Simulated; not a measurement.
# Which site? a vacancy of N in random wurtzite alloy of AlN and GaN (72 atoms)

At which site of random wurtzite alloy of AlN and GaN (72 atoms) does a vacancy of N cost least, and what about the site decides it?

Program: an electronic-structure code. Level of theory: Kohn-Sham DFT, r2SCAN, PAW (set soft_2), plane waves. Results are calculated unless marked as measured.

## Step 1: The starting structure

The cell holds 72 atoms: 18 Ga, 36 N and 18 Al. Its edges and angles: a = 9.451 Å, b = 9.452 Å, c = 10.167 Å, α = 90.0°, β = 90.0°, γ = 120.0°. It derives from AlN (wurtzite) and GaN, repeated 3×3×2. Wurtzite AlN, 3 x 3 x 2 conventional cells, 18 of 36 Al sites given to Ga at random (x = 0.500), lattice by Vegard's rule (a = 3.151 Å, c = 5.083 Å); not relaxed, displaced by a Gaussian of 0.02 Å.

As a file:

```xyz
72
Lattice="9.4515 0.0000 0.0000 -4.7257 8.1852 0.0000 0.0000 0.0000 10.1670" Properties=species:S:1:pos:R:3 pbc="T T T"
Ga    0.0067    0.0173    0.0108
N    -0.0149    1.8425    0.6163
Al   -0.0002    1.8184    2.5226
N     9.4134    0.0129    3.1425
Ga    0.0060    0.0132    5.0746
N    -0.0258    1.8372    5.7001
Al   -0.0129    1.8332    7.5972
N     0.0060    0.0386    8.2281
Al    7.8557    2.7534    0.0046
N    -1.6196    4.5205    0.6145
Al   -1.5935    4.5398    2.5265
N     7.8592    2.7385    3.1617
Ga   -1.5796    2.7646    5.0474
N    -1.5795    4.5409    5.7074
Al   -1.5998    4.5192    7.6244
N     7.8641    2.7418    8.2305
Ga    6.2738    5.4429   10.1400
N    -3.1470    7.2651    0.5951
Al   -3.1697    7.2793    2.5804
N     6.2805    5.4398    3.1475
Ga    6.2572    5.4343    5.1097
N    -3.1461    7.2741    5.7182
Ga   -3.1241    7.2858    7.6159
N    -3.1515    5.4868    8.2085
Al    3.1822    0.0086    0.0056
N     3.1736    1.8231    0.6065
Al    3.1488    1.8585    2.5232
N    -1.5948    8.1756    3.1727
Ga   -1.5630    8.1694    5.1043
N     3.1679    1.7954    5.6767
Al    3.1596    1.8172    7.6155
N     3.1355    0.0002    8.2586
Al    1.6109    2.7223   10.1609
N     1.5744    4.5695    0.6264
Al    1.5860    4.5209    2.5324
N     1.5690    2.7570    3.1842
Ga    1.5942    2.7470    5.1055
N     1.5946    4.6016    5.6924
Al    1.6151    4.5802    7.6444
N     1.5858    2.7479    8.2069
Ga   -0.0345    5.4547   10.1554
N    -0.0010    7.2752    0.6624
Al   -0.0135    7.2534    2.5425
N    -0.0142    5.4556    3.1490
Al   -0.0044    5.4478    5.0861
N    -0.0305    7.2704    5.7115
Ga    0.0066    7.2982    7.6132
N     0.0199    5.4817    8.2299
Ga    6.3202    0.0281    0.0183
N     6.3146    1.8430    0.5802
Ga    6.3150    1.8206    2.5249
N     1.5996    8.1700    3.1730
Ga    6.2943    0.0311    5.1102
N     6.2602    1.8485    5.7223
Ga    6.3529    1.8053    7.6609
N     6.3019    0.0287    8.2397
Al    4.7183    2.7259   10.1492
N     4.7160    4.5486    0.6361
Al    4.7080    4.5304    2.5330
N     4.7390    2.7224    3.1413
Ga    4.7137    2.7227    5.0512
N     4.7297    4.5689    5.7044
Al    4.7079    4.5418    7.6138
N     4.7162    2.7138    8.2526
Ga    3.1406    5.4554    0.0162
N     3.1535    7.3351    0.6101
Ga    3.1482    7.2558    2.5359
N     3.1694    5.4484    3.1520
Al    3.1786    5.4097    5.1126
N     3.1759    7.2692    5.6579
Ga    3.1413    7.2820    7.6124
N     3.1319    5.4488    8.2382
```

Limits known from the start: The Brillouin zone is sampled at Γ only, in a cell whose shortest periodic width is 8 Å.

## Step 2: Single point at the start

The forces at the start show how far the geometry lies from a minimum of this functional.

File input.yaml:

```yaml
crystal:
  lattice:
    - [9.4515, 0.0, 0.0]
    - [-4.72575, 8.18524, 0.0]
    - [0.0, 0.0, 10.167]
  atoms:
    - { symbol: Ga, position: [0.00176, 0.00211, 0.00106] }
    - { symbol: "N", position: [0.11097, 0.2251, 0.06062] }
    - { symbol: Al, position: [0.11106, 0.22216, 0.24812] }
    - { symbol: "N", position: [0.99676, 0.00158, 0.30909] }
    - { symbol: Ga, position: [0.00144, 0.00161, 0.49912] }
    - { symbol: "N", position: [0.10949, 0.22445, 0.56065] }
    - { symbol: Al, position: [0.11061, 0.22396, 0.74724] }
    - { symbol: "N", position: [0.00299, 0.00472, 0.80929] }
    - { symbol: Al, position: [0.99935, 0.33638, 0.00045] }
    - { symbol: "N", position: [0.10478, 0.55228, 0.06044] }
    - { symbol: Al, position: [0.10872, 0.55463, 0.2485] }
    - { symbol: "N", position: [0.99881, 0.33457, 0.31098] }
    - { symbol: Ga, position: [0.00175, 0.33776, 0.49645] }
    - { symbol: "N", position: [0.11027, 0.55477, 0.56137] }
    - { symbol: Al, position: [0.1068, 0.55212, 0.74992] }
    - { symbol: "N", position: [0.99953, 0.33497, 0.80953] }
    - { symbol: Ga, position: [0.99627, 0.66497, 0.99734] }
    - { symbol: "N", position: [0.11083, 0.88759, 0.05853] }
    - { symbol: Al, position: [0.1093, 0.88932, 0.2538] }
    - { symbol: "N", position: [0.99679, 0.66459, 0.30958] }
    - { symbol: Ga, position: [0.99399, 0.66391, 0.50258] }
    - { symbol: "N", position: [0.11147, 0.88868, 0.56243] }
    - { symbol: Ga, position: [0.11451, 0.89011, 0.74908] }
    - { symbol: "N", position: [0.00173, 0.67033, 0.80737] }
    - { symbol: Al, position: [0.33721, 0.00105, 0.00055] }
    - { symbol: "N", position: [0.44714, 0.22273, 0.05965] }
    - { symbol: Al, position: [0.44668, 0.22706, 0.24818] }
    - { symbol: "N", position: [0.33067, 0.99882, 0.31206] }
    - { symbol: Ga, position: [0.33366, 0.99806, 0.50205] }
    - { symbol: "N", position: [0.44485, 0.21935, 0.55835] }
    - { symbol: Al, position: [0.4453, 0.22201, 0.74904] }
    - { symbol: "N", position: [0.33176, 2.0e-05, 0.81229] }
    - { symbol: Al, position: [0.33673, 0.33259, 0.9994] }
    - { symbol: "N", position: [0.44571, 0.55826, 0.06161] }
    - { symbol: Al, position: [0.44396, 0.55232, 0.24908] }
    - { symbol: "N", position: [0.33442, 0.33683, 0.31319] }
    - { symbol: Ga, position: [0.33647, 0.3356, 0.50216] }
    - { symbol: "N", position: [0.4498, 0.56218, 0.55989] }
    - { symbol: Al, position: [0.45067, 0.55957, 0.75188] }
    - { symbol: "N", position: [0.33564, 0.33571, 0.80721] }
    - { symbol: Ga, position: [0.32955, 0.66641, 0.99886] }
    - { symbol: "N", position: [0.4443, 0.88882, 0.06515] }
    - { symbol: Al, position: [0.44165, 0.88615, 0.25007] }
    - { symbol: "N", position: [0.33176, 0.66652, 0.30973] }
    - { symbol: Al, position: [0.33231, 0.66556, 0.50026] }
    - { symbol: "N", position: [0.44089, 0.88823, 0.56177] }
    - { symbol: Ga, position: [0.44651, 0.89163, 0.74881] }
    - { symbol: "N", position: [0.33696, 0.6697, 0.80947] }
    - { symbol: Ga, position: [0.67041, 0.00343, 0.0018] }
    - { symbol: "N", position: [0.78069, 0.22516, 0.05707] }
    - { symbol: Ga, position: [0.77936, 0.22243, 0.24834] }
    - { symbol: "N", position: [0.66831, 0.99814, 0.31209] }
    - { symbol: Ga, position: [0.66786, 0.0038, 0.50263] }
    - { symbol: "N", position: [0.77527, 0.22583, 0.56283] }
    - { symbol: Ga, position: [0.78244, 0.22056, 0.75351] }
    - { symbol: "N", position: [0.66852, 0.00351, 0.81044] }
    - { symbol: Al, position: [0.66573, 0.33303, 0.99825] }
    - { symbol: "N", position: [0.77682, 0.55571, 0.06257] }
    - { symbol: Al, position: [0.77486, 0.55348, 0.24914] }
    - { symbol: "N", position: [0.6677, 0.3326, 0.30897] }
    - { symbol: Ga, position: [0.66504, 0.33264, 0.49682] }
    - { symbol: "N", position: [0.77951, 0.55819, 0.56107] }
    - { symbol: Al, position: [0.77555, 0.55488, 0.74887] }
    - { symbol: "N", position: [0.66476, 0.33155, 0.8117] }
    - { symbol: Ga, position: [0.66553, 0.66649, 0.00159] }
    - { symbol: "N", position: [0.78172, 0.89614, 0.06001] }
    - { symbol: Ga, position: [0.77632, 0.88645, 0.24942] }
    - { symbol: "N", position: [0.66815, 0.66564, 0.31002] }
    - { symbol: Al, position: [0.66676, 0.66091, 0.50286] }
    - { symbol: "N", position: [0.78007, 0.88809, 0.5565] }
    - { symbol: Ga, position: [0.77718, 0.88965, 0.74874] }
    - { symbol: "N", position: [0.66421, 0.66569, 0.81029] }
kpoints:
  mp_grid: { grid: [1, 1, 1] }
hamiltonian:
  xc: r2scan
scf:
  occupations: { method: fermi_dirac, width: 0.05 }
output:
  forces: true
```

On the command line:

```
dft run input.yaml --threads 4 --pin off --max-ram 8192MiB --backend cpu --events-out ev --progress --plain --runs-dir out
```

Numbers of over 12 decimals in the logs are rounded to 6 here.

The log of the run:

```text
Engine: dft, aarch64-unknown-linux-gnu
Pseudopotentials: kind: paw
Pseudopotential: Ga, paw, valence charge 13, recommended cutoff 500 eV (meta_gga), Ga.paw
Pseudopotential: N, paw, valence charge 5, recommended cutoff 500 eV (meta_gga), N.paw
Pseudopotential: Al, paw, valence charge 3, recommended cutoff 500 eV (meta_gga), Al.paw
Functional definition: r2SCAN
  parameter k0 = 0.174
  parameter k1 = 0.065
  parameter a1 = 4.9479
  exchange = r2scan_x(k0 = k0, k1 = k1, a1 = a1)
  correlation = r2scan_c
Crystal: 72 atoms, lattice volume = 786.548 Å³
Basis set: ecut = 500 eV, 19957 PW (Γ), exchange–correlation on 288×288×300 points (64 copies of the dense FFT grid, shifted against one another)
Bands: 306, of which v1, the nominal top of the filled ones, is band 234 counted from 1 (233 counted from 0)
Symmetry: 1 space group operations
Space group: P1 (ITA 1), of the structure as read, at distance tolerance 9.2e-5 Å
k-points: 1
Non-local potential: Ga, projectors of the file, l = 0: 2, l = 1: 2, l = 2: 3, l = 3: 1
Non-local potential: N, projectors of the file, l = 0: 2, l = 1: 2, l = 2: 1
Non-local potential: Al, projectors of the file, l = 0: 2, l = 1: 2, l = 2: 1
PAW form: soft (Blöchl's): semilocal exchange-correlation on the pseudo side does not see the compensation charge
PAW frozen core: Ga, regenerated for the run's functional (the file was generated under x = pbe(κ = 0.804, μ = 0.219515), c = pbe(β = 0.066725))
PAW frozen core: N, regenerated for the run's functional (the file was generated under x = pbe(κ = 0.804, μ = 0.219515), c = pbe(β = 0.066725))
PAW frozen core: Al, regenerated for the run's functional (the file was generated under x = pbe(κ = 0.804, μ = 0.219515), c = pbe(β = 0.066725))
PAW one-centre angular grid: Ga, 590 points (default); XC on 160 Gauss nodes
PAW one-centre angular grid: N, 302 points (default); XC on 160 Gauss nodes
PAW one-centre angular grid: Al, 302 points (default); XC on 160 Gauss nodes
Initial density: superposition of atomic densities (neutral atoms: chi_scale 0, normalization atom), corrected by the library's trained network
Initial wavefunctions: pseudopotential atomic-orbital guess
Functional: x = r2scan, c = r2scan; τ floored in thin density (d = 2e-4 eV/Å³)
SCF iter   1: F=—  HF=-91879.902262 eV  |F-HF|=—  |Δ(HF+E_count)|=         —  Δρ=1.24e-2  dr2=9.10e-1  dr2_τ=4.97e0  ethr=1.77e-3  ⟨swp⟩=6.0  Hψ=1329  notcnv=0  defer=10
preconditioner: auto → Resta (q_TF=auto, 2.502 Å⁻¹)  ε∞=3.9  [insulator: Δε(μ)=3.379 eV  Ē_g=16.681 eV  σ=0.050 eV  W_gap=1.00  n_scr=212 (ndim 8)  ℏωp=28.6 eV  f_vac=0.000  D(μ)=0.00/eV (n_scr^D=0)  ε∞_Penn≈3.9]
SCF iter   2: F=—  HF=-91881.762044 eV  |F-HF|=—  |Δ(HF+E_count)|=    1.86e0  Δρ=6.41e-3  dr2=2.42e-1  dr2_τ=6.43e-3  ethr=1.94e-4  ⟨swp⟩=3.0  Hψ=595  notcnv=0  defer=66
SCF iter   3: F=—  HF=-91881.748316 eV  |F-HF|=—  |Δ(HF+E_count)|=   1.37e-2  Δρ=3.16e-3  dr2=3.74e-2  dr2_τ=2.37e-3  ethr=5.18e-5  ⟨swp⟩=2.0  Hψ=441  notcnv=0  defer=31
automatic band count: iteration 3 solves 271 bands in place of 306: the levels show a gap, and the empty bands left out lie too high to hold charge; the band table lists the bands solved (type scf.n_extra_bands for more)
SCF iter   4: F=—  HF=-91881.739605 eV  |F-HF|=—  |Δ(HF+E_count)|=   8.71e-3  Δρ=6.25e-4  dr2=2.10e-3  dr2_τ=5.74e-4  ethr=7.99e-6  ⟨swp⟩=2.0  Hψ=474  notcnv=0  defer=31
SCF iter   5: F=—  HF=-91881.739855 eV  |F-HF|=—  |Δ(HF+E_count)|=   2.50e-4  Δρ=1.88e-4  dr2=1.99e-4  dr2_τ=1.43e-5  ethr=4.49e-7  ⟨swp⟩=3.0  Hψ=564  notcnv=0  defer=31
SCF iter   6: F=—  HF=-91881.739986 eV  |F-HF|=—  |Δ(HF+E_count)|=   1.31e-4  Δρ=6.69e-5  dr2=3.04e-5  dr2_τ=5.32e-6  ethr=4.25e-8  ⟨swp⟩=2.0  Hψ=474  notcnv=0  defer=31
SCF iter   7: F=—  HF=-91881.739573 eV  |F-HF|=—  |Δ(HF+E_count)|=   4.13e-4  Δρ=1.77e-5  dr2=1.92e-6  dr2_τ=2.10e-7  ethr=6.49e-9  ⟨swp⟩=2.0  Hψ=502  notcnv=0  defer=31
SCF iter   8: F=—  HF=-91881.739574 eV  |F-HF|=—  |Δ(HF+E_count)|=   3.91e-7  Δρ=4.79e-6  dr2=1.74e-7  dr2_τ=1.07e-8  ethr=4.11e-10  ⟨swp⟩=2.0  Hψ=474  notcnv=0  defer=31
SCF iter   9: F=-91881.739574 eV  HF=-91881.739574 eV  |F-HF|=6.53e-8  |Δ(HF+E_count)|=   8.13e-8  Δρ=2.62e-6  dr2=4.88e-8  dr2_τ=4.94e-9  ethr=2.14e-11  ⟨swp⟩=4.0  Hψ=886  notcnv=0
SCF 1 converged in 9 iterations: F = -91881.739574 eV  dr2 = 4.88e-8
  greatest PAW one-centre occupation: 0.995 electrons in one spin orbital (limit 2), on the Ga atom at site 22 (counted from 0), in its partial waves of l = 2
SCF converged after 9 iterations
Free energy (F): -91881.739574 eV
Harris-Foulkes:  -91881.739574 eV  (|F-HF|=6.53e-8)
Internal energy: -91881.739574 eV  (E = F + TS)
E sigma→0 (E₀):  -91881.739574 eV
Fermi energy:    10.077599 eV
--- Per-component energies (eV) ---
  E_band       = -186.493923
  E_kinetic    = 7350.904359
  E_local      = -48953.512429  (includes V_loc(G=0)·N_el)
  E_nonlocal   = 9551.936192
  E_hartree    = 22455.530732
  E_xc         = -3971.448794
  E_vxc        = -4730.806864  (∫ρ·V_xc dr)
  E_paw        = -49319.932924  (= ΣΔE_a)
  E_vpaw       = -8572.306815  (= ΣTr[D̂ρ^β])
  E_aug_tail   = -0.000092  (compensation charges beyond the density's cutoff)
  E_vtau       = 256.232691  (kinetic-family band-sum trace: ∫τ·v_τ [+ j·A + Jᵃ·Aᵃ] dr)
  E_ewald      = -28981.315091
  E_core_change = -13.901527  (= ΣΔE_core)
  E_smearing   = -0.000000  (= −TS)
  E_closure    = -0.000000  (closes the sum)
  Σ components = -91881.739574   (vs F -91881.739574, Δ=0.00e0)
--- Forces (eV/Å), atoms counted from 1 ---
  atom   1  Ga     0.29330784    -0.01406008    -0.49430260
  atom   2  N      0.46296138     1.08168368     0.15901941
  atom   3  Al    -0.19711316     0.14511954     0.49311018
  atom   4  N      1.46923254     0.51719632    -0.52462233
  atom   5  Ga    -0.00142499     0.02423199    -0.00531190
  atom   6  N      0.44958587     0.09053206     0.61990643
  atom   7  Al     0.27242846     0.06837639     0.47199766
  atom   8  N     -0.21667709     0.42597622    -0.24645527
  atom   9  Al     0.48285784    -0.43682583    -0.24398979
  atom  10  N      0.45099730    -0.33378918     0.43069217
  atom  11  Al    -0.02935704     0.36301806     0.43716678
  atom  12  N      1.10670747     0.34549053    -1.26679158
  atom  13  Ga    -0.38131334    -0.62558529     0.61457485
  atom  14  N      0.68608656     0.77029480     0.56018429
[...]
atom  71  Ga     0.51980000     0.11824948    -0.11314140
  atom  72  N      0.75124174    -0.35644279    -0.40972390
  max |Σ_I F_I| component: 1.75e-3 eV/Å
```

Elapsed: 24 s, on 4 threads of Arm Neoverse V1, shared host; peak memory 2.3 GiB; 94 s of CPU time.

The r.m.s. force at the start is 0.58 eV/Å.

## Step 3: Relaxation

The atoms are relaxed in the fixed cell, aiming at the force tolerance of the input.

File input.yaml:

```yaml
crystal:
  lattice:
    - [9.4515, 0.0, 0.0]
    - [-4.72575, 8.18524, 0.0]
    - [0.0, 0.0, 10.167]
  atoms:
    [... the 72 atom lines of step 2 ...]
kpoints:
  mp_grid: { grid: [1, 1, 1] }
hamiltonian:
  xc: r2scan
scf:
  occupations: { method: fermi_dirac, width: 0.05 }
output:
  forces: true
relax:
  f_tol: 0.05
  max_steps: 120
```

The log of the run:

```text
[...]
Crystal: 72 atoms, lattice volume = 786.548 Å³
Basis set: ecut = 500 eV, 19957 PW (Γ), exchange–correlation on 288×288×300 points (64 copies of the dense FFT grid, shifted against one another)
Bands: 306, of which v1, the nominal top of the filled ones, is band 234 counted from 1 (233 counted from 0)
Symmetry: 1 space group operations
[...]
k-points: 1
[...]
SCF iter   1: F=—  HF=-91879.902262 eV  |F-HF|=—  |Δ(HF+E_count)|=         —  Δρ=1.24e-2  dr2=9.10e-1  dr2_τ=4.97e0  ethr=1.77e-3  ⟨swp⟩=6.0  Hψ=1329  notcnv=0  defer=10
[...]
SCF iter   7: F=-91881.739573 eV  HF=-91881.739573 eV  |F-HF|=1.88e-7  |Δ(HF+E_count)|=   4.68e-6  Δρ=1.76e-5  dr2=1.94e-6  dr2_τ=2.11e-7  ethr=6.00e-9  ⟨swp⟩=3.0  Hψ=743  notcnv=0
SCF 1 converged in 7 iterations: F = -91881.739573 eV  dr2 = 1.94e-6
[...]
relax step   1: F+E_penalty+E_count = -91881.73957329 eV  Δ(F+E_penalty+E_count) = +0.000e0 eV  max|allowed force component| = 1.729e0 eV/Å  Δτ_max = 0.0000 Å  (7 SCF iters, dr2 threshold 6.25e-5 eV, accepted)
[...]
relax step   2: F+E_penalty+E_count = -91882.95597366 eV  Δ(F+E_penalty+E_count) = -1.216e0 eV  max|allowed force component| = 7.627e-1 eV/Å  Δτ_max = 0.0660 Å  (6 SCF iters, dr2 threshold 1.00e-4 eV, accepted)
[...]
relax step   3: F+E_penalty+E_count = -91883.28470005 eV  Δ(F+E_penalty+E_count) = -3.287e-1 eV  max|allowed force component| = 4.531e-2 eV/Å  Δτ_max = 0.0389 Å  (6 SCF iters, dr2 threshold 3.64e-5 eV, accepted)
[...]
relax step   4: F+E_penalty+E_count = -91883.28470479 eV  Δ(F+E_penalty+E_count) = -4.733e-6 eV  max|allowed force component| = 4.529e-2 eV/Å  Δτ_max = 0.0000 Å  (4 SCF iters, accepted)
[...]
SCF iter   2: F=-91883.284705 eV  HF=-91883.284705 eV  |F-HF|=1.24e-9  |Δ(HF+E_count)|=   4.32e-9  Δρ=5.85e-7  dr2=3.16e-9  dr2_τ=6.54e-10  ethr=5.92e-12  ⟨swp⟩=3.0  Hψ=777  notcnv=0
SCF 5 converged in 2 iterations: F = -91883.284705 eV  dr2 = 3.16e-9
SCF converged after 2 iterations
Free energy (F): -91883.284705 eV
[...]
Internal energy: -91883.284705 eV  (E = F + TS)
E sigma→0 (E₀):  -91883.284705 eV
Fermi energy:    10.010944 eV
[...]
Σ components = -91883.284705   (vs F -91883.284705, Δ=0.00e0)
--- Forces (eV/Å), atoms counted from 1 ---
  atom   1  Ga     0.02003550     0.02196593     0.01363085
  atom   2  N     -0.01710744    -0.02335498    -0.00955159
  atom   3  Al     0.01413251     0.01581702    -0.00527015
  atom   4  N     -0.00112528    -0.00669830     0.00452880
[...]
atom  72  N      0.00837728     0.02458299     0.01723323
  max |Σ_I F_I| component: 1.62e-3 eV/Å
--- Relaxed structure (4 steps of the walk, 4 accepted, 0 SCFs on fresh bases) ---
  F+E_penalty+E_count = -91883.28470479 eV   max|allowed force component| = 4.529e-2 eV/Å
  atoms:
    - { symbol: Ga, position: [0.00230978, 0.00238796, 0.000152637] }
    - { symbol: N, position: [0.114484, 0.228600, 0.061038] }
    - { symbol: Al, position: [0.113294, 0.224334, 0.248149] }
    - { symbol: N, position: [1.006158, 0.00421474, 0.305513] }
[...]
- { symbol: N, position: [0.663506, 0.661704, 0.806850] }
```

It took 79 s on 4 threads; peak memory 2.3 GiB; 5.1 min of CPU time.

The relaxation converged after 4 steps, 1.55 eV below its start, with a largest force component of 0.045 eV/Å.

[end of part 1 of 3]

[Logs are printed without paths, hosts, clocks, repeated set-up lines and the standing remarks that a program may print on its own settings, such as how far it seeks lower states.]

[Hosts, paths, dates, database ids (printed as entryN), source tags and the programs' standing remarks are cut or masked in the printed files.]
